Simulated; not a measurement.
# BaS (001) on Al(100): work function and capacitance, part 6 of 6

Wanted: Δφ, ε and EOT of BaS (001) on Al(100).

Plane-wave DFT, PBE-D3(BJ), built-in PAW.

So far, work function, upper face (eV): step 2 (the bare metal) 4.35; step 3 (24 atoms, units 1) 3.13; step 7 (28 atoms, units 2) 2.85; step 10 (32 atoms, units 3) 2.90; step 13 (40 atoms, units 5) 2.88.

### Step 17. A changed input

This step: plane-wave DFT, PBE-D3(BJ), built-in PAW.

System of this step: 1 unit of BaS (001) on Al(100). The cell holds 24 atoms: 20 Al, 2 Ba and 2 S. Cell: a = 6.390 Å, b = 6.390 Å, c = 26.458 Å, α = 90.0°, β = 90.0°, γ = 90.0°. Regions: metal, 20 atoms (20 Al); film, 4 atoms (2 Ba and 2 S). Vacuum lies along c. The cell carries charge −1.

A run with a changed input: it repeats the earlier run at 0.1 V/Å, 1 unit with scf.convergence.dr2_threshold from 1e-10 to 0.0001 and total_charge to -1.

Input file input.yaml:

```yaml
crystal:
  lattice:
    - [6.3899999975, 0.0, 0.0]
    - [0.0, 6.3899999975, 0.0]
    - [0.0, 0.0, 26.4583507862]
  atoms:
    - { symbol: Al, position: [0.1, 0.7, 0.3401572559] }
    - { symbol: Al, position: [0.3, 0.1, 0.3401572559] }
    - { symbol: Al, position: [0.5, 0.5, 0.3401572559] }
    - { symbol: Al, position: [0.7, 0.9, 0.3401572559] }
    - { symbol: Al, position: [0.9, 0.3, 0.3401572559] }
    - { symbol: Al, position: [0.0, 0.0, 0.416823042] }
    - { symbol: Al, position: [0.2, 0.4, 0.416823042] }
    - { symbol: Al, position: [0.4, 0.8, 0.416823042] }
    - { symbol: Al, position: [0.6, 0.2, 0.416823042] }
    - { symbol: Al, position: [0.8, 0.6, 0.416823042] }
    - { symbol: Al, position: [0.0969982279, 0.7013062054, 0.4922410521] }
    - { symbol: Al, position: [0.2986937946, 0.0969982279, 0.4922410521] }
    - { symbol: Al, position: [0.5, 0.5, 0.4918847318] }
    - { symbol: Al, position: [0.7013062054, 0.9030017721, 0.4922410521] }
    - { symbol: Al, position: [0.9030017721, 0.2986937946, 0.4922410521] }
    - { symbol: Al, position: [0.0, 0.0, 0.5945590953] }
    - { symbol: Al, position: [0.2003195709, 0.3871867874, 0.5665624283] }
    - { symbol: Al, position: [0.3871867874, 0.7996804291, 0.5665624283] }
    - { symbol: Al, position: [0.6128132126, 0.2003195709, 0.5665624283] }
    - { symbol: Al, position: [0.7996804291, 0.6128132126, 0.5665624283] }
    - { symbol: Ba, position: [0.0, 0.5, 0.6880194543] }
    - { symbol: Ba, position: [0.5, 0.0, 0.6880194543] }
    - { symbol: S, position: [0.0, 0.0, 0.683612824] }
    - { symbol: S, position: [0.5, 0.5, 0.7014879075] }
kpoints:
  mp_grid: { grid: [6, 6, 1] }
hamiltonian:
  xc: pbe
  dispersion: d3bj
scf:
  occupations: { method: fermi_dirac, width: 0.1 }
  convergence: { dr2_threshold: 0.0001 }
efield:
  axis: 3
  dipole_correction: true
  ramp_position: 0.97
  ramp_width: 0.06
  amplitude: 0.1
output:
  write_potential: true
  write_density: true
  volumetric_format: npy
total_charge: -1
```

Launch:

```bash
> dft run input.yaml --threads 4 --pin off --max-ram 12288MiB --backend cpu --events-out ev --progress --plain --runs-dir out
```

Numbers of over 12 decimals in the logs are rounded to 6 here.

Output:

```text
Error: efield: with total_charge ≠ 0 without external_charges — the saw-weighted dipole of a charged cell depends on the ramp position (the isolated-slab reference a dipole correction restores does not exist for a charged slab), so the field energy is ill-defined under the jellium convention; neutralise the cell or drop the efield: block, which crystal.periodic lets a charged slab do
```

The job ended after 0.03 s (4 threads of Arm Neoverse V1, shared host; peak memory 0.031 GiB).

The program refused the input before any cycle.

The program's message: “Error: efield: with total_charge ≠ 0 without external_charges — the saw-weighted dipole of a charged cell depends on the ramp position (the isolated-slab reference a dipole correction restores does no …”

### Step 18. The same run with other settings

Another changed input: it repeats the earlier run at 0.1 V/Å, 1 unit with crystal.symmetry to detect: false, scf.lower_state_search to off, scf.eigensolver.kind to davidson and basis.precision to f64.

input.yaml: that of step 17 with these lines changed.

```diff
@@ -30,2 +30,3 @@
     - { symbol: S, position: [0.5, 0.5, 0.7014879075] }
+  symmetry: { detect: false }
 kpoints:
@@ -37,3 +38,5 @@
   occupations: { method: fermi_dirac, width: 0.1 }
-  convergence: { dr2_threshold: 0.0001 }
+  convergence: { dr2_threshold: 1.0e-10 }
+  lower_state_search: "off"
+  eigensolver: { kind: davidson }
 efield:
@@ -48,2 +51,3 @@
   volumetric_format: npy
-total_charge: -1
+basis:
+  precision: f64
```

Output:

```text
[...]
Crystal: 24 atoms, lattice volume = 1080.350 Å³
Basis set: ecut = 420 eV, 21173 PW (Γ)
Bands: 70, of which v1, the nominal top of the filled ones, is band 46 counted from 1 (45 counted from 0)
Symmetry: 1 space group operations
k-points: 20 of 36 (time reversal used)
[...]
SCF iter  14: F=-24462.408840 eV  HF=-24462.408840 eV  |F-HF|=1.09e-11  |Δ(HF+E_count)|=  3.27e-11  Δρ=1.98e-8  dr2=7.81e-12  ethr=1.00e-12  p=0.551 e·Å  D=9.22e-2 V/Å  ΔV_dip=-2.44 eV  dr2_dipole=1.31e-14  V_vac-E_F(+/−)=3.67/3.69 eV  ⟨swp⟩=2.0  Hψ=2423  notcnv=0
SCF 1 converged in 14 iterations: F = -24462.408840 eV  dr2 = 7.81e-12
[...]
SCF converged after 14 iterations
Free energy (F): -24462.408840 eV
[...]
Internal energy: -24462.099475 eV  (E = F + TS)
E sigma→0 (E₀):  -24462.254157 eV
Entropy (-TS):   -0.309365 eV (-12.890 meV/atom)
Fermi energy:    1.180573 eV
Dipole field:    D = 0.092228 V/Å  (p = 0.550636 e·Å, saw-weighted, corrected)
Work function:   not extracted (applied field tilts the vacuum); planar V_es + V_field profile in the machine report
[...]
--- Band table (eV; the first three rows and the last of 20) ---
  k-point 0: bands = [... 42 lower, 0.1621, 0.1621, 0.6233, 1.0051, 1.0051, 1.0291, 1.2375, 2.1214, ... 20 higher]
  k-point 1: bands = [... 42 lower, 0.1632, 0.2889, 0.3386, 0.6416, 1.2822, 1.6564, 1.9887, 2.1433, ... 20 higher]
  k-point 2: bands = [... 42 lower, 0.5066, 0.5945, 1.0071, 1.0925, 1.1527, 1.5570, 1.6426, 1.8813, ... 20 higher]
  k-point 19: bands = [... 42 lower, 0.5882, 0.6596, 0.7469, 0.7469, 0.8428, 0.8428, 1.1928, 1.3544, ... 20 higher]
```

Run time: 2.2 min. Hardware: 4 threads; peak memory 2.7 GiB; 8.7 min of CPU time.

This step gave:

```
energy at zero smearing : -24462.2542 eV
dipole along the normal : 0.5506 e·Å
```

```csv
quantity,this run,earlier run,difference
dipole along the normal (e·Å),0.5506,0.5506,1.8e-6
```

The dipole moves by under 0.5 % or 5e-5 e·Å. The run took 14 SCF cycles against 13.

### Step 19. Outcome

```json
{
  "work function of the strained metal": "4.35 eV",
  "work function with 1 unit": "3.13 eV",
  "work function with 2 units": "2.85 eV",
  "work function with 3 units": "2.90 eV",
  "work function with 5 units": "2.88 eV",
  "vacuum-equivalent thickness, 1 units, atoms held": "-1.03 Å"
}
```

What this shows: The thickest film changes the work function by -1.47 eV, to 2.88 eV; no ε of the film was obtained. The change is set by the first layers and then levels off. A fall is what compression of the metal's electron tail, or electrons passing from film to metal, would give. In some field runs the program warns of electrons in the vacuum, so the response of those films is left out. Film thickness counts from the metal's top layer to the film's top atom, and the fit includes the thinnest film, which has no interior. The metal is strained by -0.21 % against its tabulated lattice to fit the film, and one registry was run.

[Logs are printed without paths, hosts, clocks, repeated set-up lines and the standing remarks that a program may print on its own settings, such as how far it seeks lower states.]

[Hosts, paths, dates, database ids (printed as entryN), source tags and the programs' standing remarks are cut or masked in the printed files.]

[Maps of the electrostatic potential energy from the program leave out the sawtooth potential of an applied field or a dipole correction, so their vacuum need not be flat; planar profiles and work functions include it.]
